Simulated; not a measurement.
# Band gap of GeSe (puckered) from density functionals to GW

Wanted: a ladder of band gaps for GeSe (puckered), from density functionals to G0W0.

Calculated with an electronic-structure code; density functionals, hybrids and G0W0, plane waves, PAW.

### Step 1. Set-up

The cell holds 4 atoms: 2 Ge and 2 Se. Cell: a = 4.248 Å, b = 3.954 Å, c = 28.400 Å, α = 90.0°, β = 90.0°, γ = 90.0°. Vacuum lies along c.

The structure was relaxed with PBE-D3(BJ). The runs that relaxed it are not among those shown. The default PAW set here is soft_2. Its files were made with PBE. The Coulomb interaction is cut off across the vacuum.

### Step 2. PBE on the 4×6×1 mesh

Levels along a band path and on the mesh show where this functional puts the band edges.

This step: DFT, PBE, plane waves, PAW.

The input, input.yaml:

```yaml
crystal:
  lattice:
    - [4.2484537565, 0.0, 0.0]
    - [0.0, 3.9543661271, 0.0]
    - [0.0, 0.0, 28.4]
  atoms:
    - { symbol: Ge, position: [0.0958981502, 0.25, 0.4573275073] }
    - { symbol: Ge, position: [0.5958981502, 0.75, 0.5426724927] }
    - { symbol: Se, position: [0.5121018498, 0.75, 0.4542737325] }
    - { symbol: Se, position: [1.0121018498, 0.25, 0.5457262675] }
  periodic: [true, true, false]
kpoints:
  mp_grid: { grid: [4, 6, 1] }
  band_path:
    path: [[0, 0, 0], [0.5, 0, 0], [0.5, 0.5, 0], [0, 0.5, 0], [0, 0, 0]]
    npoints: 10
hamiltonian:
  xc: pbe
scf:
  occupations: { method: fermi_dirac, width: 0.02 }
  n_extra_bands: 5
output:
  eigenvalues: true
  forces: true
  stress: true
  write_density: true
  write_potential: true
  elf: true
  volumetric_format: npy
```

Run with:

```bash
dft run input.yaml --threads 3 --pin off --max-ram 92160MiB --backend cuda --events-out ev --progress --plain --runs-dir out --devices 1 --max-vram 13GiB
```

Numbers of over 12 decimals in the logs are rounded to 6 here.

Log:

```text
scf.n_extra_bands = 5 over 30 filled bands (N_el = 60.0): the run solves 35 bands
GPUs: using 1 of 1 available (devices: 1).
Engine: dft, x86_64-unknown-linux-gnu
Pseudopotentials: kind: paw
Pseudopotential: Ge, paw, valence charge 14, recommended cutoff 420 eV (normal), Ge.paw
Pseudopotential: Se, paw, valence charge 16, recommended cutoff 420 eV (normal), Se.paw
Functional definition: PBE
  parameter kappa = 0.804
  parameter beta = 0.066725
  exchange = pbe_x(kappa = kappa, mu = beta*pi^2/3)
  correlation = pbe_c(beta = beta)
device memory: the entry about to start is reckoned to put 6.0 GiB on a device that reports 27.9 GiB free (of which the cap on the GPU budget leaves the run 13.0 GiB)
GPU FFT provider: cuFFT
GPU libraries: cuBLAS 13.8.2, cuFFT 12.4.0, cuSOLVER 12.3.4
Crystal: 4 atoms, lattice volume = 477.118 Å³
Basis set: ecut = 420 eV, 9305 PW (Γ), exchange–correlation on 60×54×384 points (8 copies of the dense FFT grid, shifted against one another)
Bands: 35, of which v1, the nominal top of the filled ones, is band 30 counted from 1 (29 counted from 0)
Symmetry: 4 space group operations
Space group: Pmn21 (ITA 31), of the structure as read, at distance tolerance 7.8e-5 Å
k-points: 12 of 24 (time reversal used)
Non-local potential: Ge, projectors of the file, l = 0: 2, l = 1: 2, l = 2: 3, l = 3: 1
Non-local potential: Se, projectors of the file, l = 0: 2, l = 1: 2, l = 2: 3, l = 3: 1
PAW form: soft (Blöchl's): semilocal exchange-correlation on the pseudo side does not see the compensation charge
PAW one-centre angular grid: Ge, 590 points (default); XC on 64 Gauss nodes
PAW one-centre angular grid: Se, 590 points (default); XC on 64 Gauss nodes
Initial density: superposition of atomic densities (neutral atoms: chi_scale 0, normalization atom), corrected by the library's trained network
Initial wavefunctions: pseudopotential atomic-orbital guess
GPU buffer pool allocated for 155520 grid points (all kernels)
GPU transforms: local potential and band sums: pruned to the plane-wave sphere, on 30×27×192
Functional: x = pbe(κ = 0.804, μ = 0.219515), c = pbe(β = 0.066725)
SCF iter   1: F=—  HF=-19528.960119 eV  |F-HF|=—  |Δ(HF+E_count)|=         —  Δρ=1.06e-3  dr2=2.46e-2  ethr=1.77e-3  ⟨swp⟩=9.9  Hψ=2038  notcnv=0
preconditioner: auto → Resta (q_TF=auto, 1.931 Å⁻¹)  ε∞=1.8  [insulator: Δε(μ)=1.826 eV  Ē_g=8.684 eV  σ=0.020 eV  W_gap=1.00  n_scr=56 (ndim 8)  ℏωp=7.6 eV  f_vac=0.768  D(μ)=0.00/eV (n_scr^D=0)  ε∞_Penn≈1.8  vacuum switching on, ρ_ref=5.5e-3 e/Å³]
SCF iter   2: F=—  HF=-19528.950449 eV  |F-HF|=—  |Δ(HF+E_count)|=   9.67e-3  Δρ=5.32e-4  dr2=2.59e-3  ethr=4.10e-5  ⟨swp⟩=5.0  Hψ=1062  notcnv=0  defer=12
SCF iter   3: F=—  HF=-19528.950432 eV  |F-HF|=—  |Δ(HF+E_count)|=   1.72e-5  Δρ=1.96e-4  dr2=5.43e-4  ethr=4.32e-6  ⟨swp⟩=2.1  Hψ=553  notcnv=0  defer=12
SCF iter   4: F=—  HF=-19528.950593 eV  |F-HF|=—  |Δ(HF+E_count)|=   1.62e-4  Δρ=6.13e-5  dr2=2.54e-5  ethr=9.04e-7  ⟨swp⟩=3.0  Hψ=608  notcnv=0  defer=12
SCF iter   5: F=—  HF=-19528.950737 eV  |F-HF|=—  |Δ(HF+E_count)|=   1.44e-4  Δρ=3.36e-5  dr2=5.93e-6  ethr=4.23e-8  ⟨swp⟩=3.4  Hψ=873  notcnv=0  defer=12
SCF iter   6: F=—  HF=-19528.950738 eV  |F-HF|=—  |Δ(HF+E_count)|=   5.47e-7  Δρ=7.22e-6  dr2=2.93e-7  ethr=9.88e-9  ⟨swp⟩=3.0  Hψ=637  notcnv=0  defer=12
SCF iter   7: F=-19528.950738 eV  HF=-19528.950738 eV  |F-HF|=6.22e-8  |Δ(HF+E_count)|=   6.30e-7  Δρ=1.68e-6  dr2=1.70e-8  ethr=1.67e-10  ⟨swp⟩=20.8  Hψ=3906  notcnv=0
SCF 1 converged in 7 iterations: F = -19528.950738 eV  dr2 = 1.70e-8
  Residual-converged pass: ⟨swp⟩=1.1  Hψ=469  notcnv=0  max |occ|·‖R‖ = 7.0e-9 eV (tolerance 1.0e-8 eV)  dr2=1.70e-8  dr2_onsite=2.71e-9  max |Δocc| = 0.0e0
[...]
device memory: the entry about to start is reckoned to put 4.1 GiB on a device that reports 27.9 GiB free (of which the cap on the GPU budget leaves the run 13.0 GiB)
NSCF: frozen V_eff on 41 k-points
WARN: The input density's exchange-correlation potential varies sharply where the density is thin. Do not read a vacuum level from v_tot or v_xc, or from such a field of the output density. On a cell that repeats whose density bears no net charge and no dipole along the vacuum's axis use v_es (v_loc + v_h of the components); under efield.dipole_correction with no amplitude use v_es + v_field, which holds any external [...]
SCF converged after 7 iterations
Free energy (F): -19528.950738 eV
Harris-Foulkes:  -19528.950738 eV  (|F-HF|=6.22e-8)
Internal energy: -19528.950738 eV  (E = F + TS)
E sigma→0 (E₀):  -19528.950738 eV
Fermi energy:    -4.028223 eV
--- Per-component energies (eV) ---
  E_band       = -1825.570304
  E_kinetic    = 454.035620
  E_local      = -117330.089475  (includes V_loc(G=0)·N_el)
  E_nonlocal   = -363.303342
  E_hartree    = 57952.978595
  E_xc         = -358.114731
  E_vxc        = -323.021233  (∫ρ·V_xc dr)
  E_paw        = -7852.088438  (= ΣΔE_a)
  E_vpaw       = -169.152714  (= ΣTr[D̂ρ^β])
  E_aug_tail   = -0.000625  (compensation charges beyond the density's cutoff)
  E_ewald      = 47967.631658
  E_smearing   = -0.000000  (= −TS)
  E_closure    = -0.000000  (closes the sum)
  Σ components = -19528.950738   (vs F -19528.950738, Δ=0.00e0)
--- Forces (eV/Å), atoms counted from 1 ---
  atom   1  Ge    -0.02667487    -0.00000000    -0.00319230
  atom   2  Ge    -0.02667487    -0.00000000     0.00319230
  atom   3  Se     0.02667509     0.00000000    -0.02986652
  atom   4  Se     0.02667509     0.00000000     0.02986652
  max |Σ_I F_I| component: 4.32e-7 eV/Å
--- 2D stress c σ (N/m, compression-positive) ---
        0.207351      -0.000000       0.000000
       -0.000000       0.404344       0.000000
        0.000000       0.000000       0.000000
  P = ½ c Tr σ = 0.3058 N/m
--- Band table (eV; the first three rows and the last of 12) ---
  k-point 0: bands = [... 26 lower, -7.7663, -6.4065, -6.3732, -5.2798, -2.9356, -1.7075 (-1.7075°), -1.0125 (-1.0125°), -0.4318, ... 1 higher]
  k-point 1: bands = [... 26 lower, -7.5510, -6.5127, -5.8149, -5.3697, -2.8879, -1.6744 (-1.6744°), -1.2274 (-1.2274°), -1.0771, ... 1 higher]
  k-point 2: bands = [... 26 lower, -7.0678, -6.3853, -5.6739, -5.1255, -3.1115, -2.5625, -2.4874, -1.7421, ... 1 higher]
  k-point 11: bands = [... 26 lower, -8.2610, -8.2610, -6.3691, -6.3691, -1.3407, -1.3407, 0.5701, 0.5701, ... 1 higher]
  ° read free of the cell's end (the report's vacuum.weakly_bound_levels)
```

Elapsed: 8.7 s, on 1 × NVIDIA H100 80GB HBM3 (shared by 6 runs) with 3 threads of AMD EPYC 7R13 (Zen 3), shared host; peak memory 1.1 GiB; 15 s of CPU time.

Numbers from this step:

| Quantity | Value |
| --- | --- |
| filled bands | 30 |
| gap | 1.113 eV |
| valence top at | k = (0.400, 0.000, 0.000) |
| conduction bottom at | k = (0.000, 0.400, 0.000) |
| least direct gap | 1.129 eV |
| cell height | 28.4 Å |
| thickness between outer atoms | 2.597 Å |
| ionisation potential (top face) | 4.474 eV |
| electron affinity (top face) | 3.361 eV |

Over mesh and path the gap is 1.113 eV, from k = (0.400, 0.000, 0.000) to k = (0.000, 0.400, 0.000). The least direct gap found is 1.129 eV, at k = (0.400, 0.000, 0.000). On the 4×6×1 mesh alone the same run gives 1.831 eV, so that mesh misses an edge of PBE: 1.831 − 1.113 = +0.718 eV. The program's warnings for this run: xc potential rough in thin density.

### Step 3. PBE+SOC on the 4×6×1 mesh

This run has two-component orbitals with spin-orbit coupling.

This step: DFT, PBE with spin-orbit coupling, plane waves, PAW.

input.yaml, the sections that differ from step 2:

```yaml
kpoints:
  mp_grid: { grid: [4, 6, 1] }
  band_path:
    path:
      - [0.0, 0.0, 0.0]
      - [0.5, 0.0, 0.0]
      - [0.5, 0.5, 0.0]
      - [0.0, 0.5, 0.0]
      - [0.4, 0.0, 0.0]
      - [0.0, 0.4, 0.0]
    npoints: 1
scf:
  occupations: { method: fermi_dirac, width: 0.02 }
  n_extra_bands: 10
magnetization:
  noncollinear: true
  spin_orbit: true
output:
  eigenvalues: true
  forces: true
  stress: true
# crystal, hamiltonian: as in step 2
```

Log:

```text
[...]
GPUs: using 1 of 1 available (devices: 1).
[...]
non-collinear run that drives no moment, with spin-orbit: no starting moment large enough to seed its density (crystal.atoms[].spin), no starting occupations that ask for one, no magnetisation constraint and no magnetic field, so the semilocal B_xc is pinned to zero
[...]
GPU FFT provider: cuFFT
GPU libraries: cuBLAS 13.8.2, cuFFT 12.4.0, cuSOLVER 12.3.4
Crystal: 4 atoms, lattice volume = 477.118 Å³
Basis set: ecut = 420 eV, 9305 PW (Γ), exchange–correlation on 60×54×384 points (8 copies of the dense FFT grid, shifted against one another)
Bands: 70, of which v1, the nominal top of the filled ones, is band 60 counted from 1 (59 counted from 0)
Symmetry: 4 space group operations + 4 with time reversal
[...]
k-points: 12 of 24 (time reversal used)
[...]
atom   2  Ge    -0.02446885    -0.00000000     0.00414194
  atom   3  Se     0.02446211     0.00000000    -0.03204726
  atom   4  Se     0.02446211     0.00000000     0.03204726
  max |Σ_I F_I| component: 1.35e-5 eV/Å
--- 2D stress c σ (N/m, compression-positive) ---
        0.215298      -0.000000       0.000000
       -0.000000       0.408763       0.000000
        0.000000       0.000000       0.000000
  P = ½ c Tr σ = 0.3120 N/m
--- Band table (eV; the first three rows and the last of 12) ---
  k-point 0: bands = [... 56 lower, -6.2735, -6.2735, -5.2599, -5.2599, -2.9389, -2.9389, -1.7094 (-1.7093°), -1.7094 (-1.7093°), ... 6 higher]
  k-point 1: bands = [... 56 lower, -5.9278, -5.7300, -5.3535, -5.3299, -2.8951, -2.8928, -1.7509, -1.6060 (-1.6060°), ... 6 higher]
  k-point 2: bands = [... 56 lower, -5.6766, -5.6673, -5.1461, -5.0789, -3.1262, -3.1135, -2.5863, -2.5773, ... 6 higher]
  k-point 11: bands = [... 56 lower, -6.4151, -6.4151, -6.3201, -6.3201, -1.3615, -1.3615, -1.3302, -1.3302, ... 6 higher]
  ° read free of the cell's end (the report's vacuum.weakly_bound_levels)
[key lines of the parts left out:]
SCF converged after 8 iterations
Magnetization: |M| = 0.0000 μB,  M = (+0.0000, +0.0000, +0.0000) μB
Free energy (F): -19529.475850 eV
Fermi energy:    -4.032491 eV
```

Elapsed: 9.6 s, on 1 × NVIDIA H100 80GB HBM3 (shared by 6 runs) with 3 threads; peak memory 1.2 GiB; 17 s of CPU time.

This step gave:

```
gap                             : 1.085 eV
valence top at                  : k = (0.400, 0.000, 0.000)
conduction bottom at            : k = (0.000, 0.400, 0.000)
least direct gap                : 1.118 eV
cell height                     : 28.4 Å
thickness between outer atoms   : 2.597 Å
ionisation potential (top face) : 4.468 eV
electron affinity (top face)    : 3.383 eV
```

Over mesh and listed points the gap is 1.085 eV, from k = (0.400, 0.000, 0.000) to k = (0.000, 0.400, 0.000). The least direct gap found is 1.118 eV, at k = (0.400, 0.000, 0.000). On the 4×6×1 mesh alone the same run gives 1.813 eV, so that mesh misses an edge of PBE+SOC: 1.813 − 1.085 = +0.728 eV. PBE+SOC against PBE: 1.085 − 1.113 = −0.028 eV, with the same mesh, set of files (read in its fully relativistic form for the spin-orbit run) and cutoff, and both edges at the same k points. The spin-orbit run sees mesh and listed points alone, so its gap is an upper bound: the coupling can move an edge off these points, the more so as this crystal has no centre of inversion, and the change over the zone, its sign included where it is small, is not known.

### Step 4. HSE06 on the 4×6×1 mesh

HSE06 mixes in a quarter of exact exchange at short range.

This step: DFT, HSE06, plane waves, PAW.

input.yaml, as its differences from that of step 3:

```diff
@@ -23,12 +23,7 @@
 hamiltonian:
-  xc: pbe
+  xc: hse06
 scf:
-  occupations: { method: fermi_dirac, width: 0.02 }
-  n_extra_bands: 10
-magnetization:
-  noncollinear: true
-  spin_orbit: true
+  occupations: { method: fixed }
+  n_extra_bands: 5
 output:
   eigenvalues: true
-  forces: true
-  stress: true
```

Log:

```text
[...]
GPUs: using 1 of 1 available (devices: 1).
[...]
davidson cushion auto → on  (no smearing: the cushion is to keep the highest requested band from converging to the state above it; pin scf.eigensolver.cushion to override)
[...]
GPU FFT provider: cuFFT
GPU libraries: cuBLAS 13.8.2, cuFFT 12.4.0, cuSOLVER 12.3.4
Crystal: 4 atoms, lattice volume = 477.118 Å³
Basis set: ecut = 420 eV, 9305 PW (Γ)
[...]
k-point 0: bands = [... 26 lower, -8.5014, -6.9904, -6.9607, -5.7502, -2.6916, -1.4938, -0.6253, -0.3211, ... 1 higher]
  k-point 1: bands = [... 26 lower, -8.2373, -7.1249, -6.2774, -5.8494, -2.6278, -1.3468, -0.8478, -0.7532, ... 1 higher]
  k-point 2: bands = [... 26 lower, -7.7230, -6.9952, -6.1289, -5.5019, -2.9105, -2.2645, -2.2373, -1.4497, ... 1 higher]
  k-point 11: bands = [... 26 lower, -9.0341, -9.0341, -6.9642, -6.9642, -0.9825, -0.9825, 0.9046, 0.9046, ... 1 higher]
  the weakly bound empty levels are not read free of the cell's end (exact_exchange)
[key lines of the parts left out:]
Free energy (F): -19533.350387 eV
Fermi energy:    -5.196800 eV
```

Wall time 47 s (1 × NVIDIA H100 80GB HBM3 (shared by 6 runs) with 3 threads); peak memory 1.7 GiB; 65 s of CPU time.

This step gave:

* gap: 1.530 eV
* valence top at: k = (0.400, 0.000, 0.000)
* conduction bottom at: k = (0.400, 0.000, 0.000)
* least direct gap: 1.530 eV
* ionisation potential (top face): 4.724 eV
* electron affinity (top face): 3.194 eV
* exact-exchange fraction: 0.25

Over mesh and listed points the gap is 1.530 eV, direct, at k = (0.400, 0.000, 0.000). On the 4×6×1 mesh alone the same run gives 2.286 eV, so that mesh misses an edge of HSE06: 2.286 − 1.530 = +0.756 eV. HSE06 against PBE: 1.530 − 1.113 = +0.417 eV. Mesh, set of files and cutoff are the same, but the conduction bottom lies at another k point, so this need not be the shift of one pair of states.

(Part 1 of 2 ends here.)

[Paths, hosts, dates, memory and timing lines, banners, echoed tables and standing remarks are left out of the program output.]

[Logs are printed without paths, hosts, clocks, repeated set-up lines and the standing remarks that a program may print on its own settings, such as how far it seeks lower states.]

[Runs of the session that timed out or met a known fault of the program may be left out.]

[Cells called generated may have been cut or substituted from an entry of the Crystallography Open Database or the Materials Project.]

[Hosts, paths, dates, database ids (printed as entryN), source tags and the programs' standing remarks are cut or masked in the printed files.]
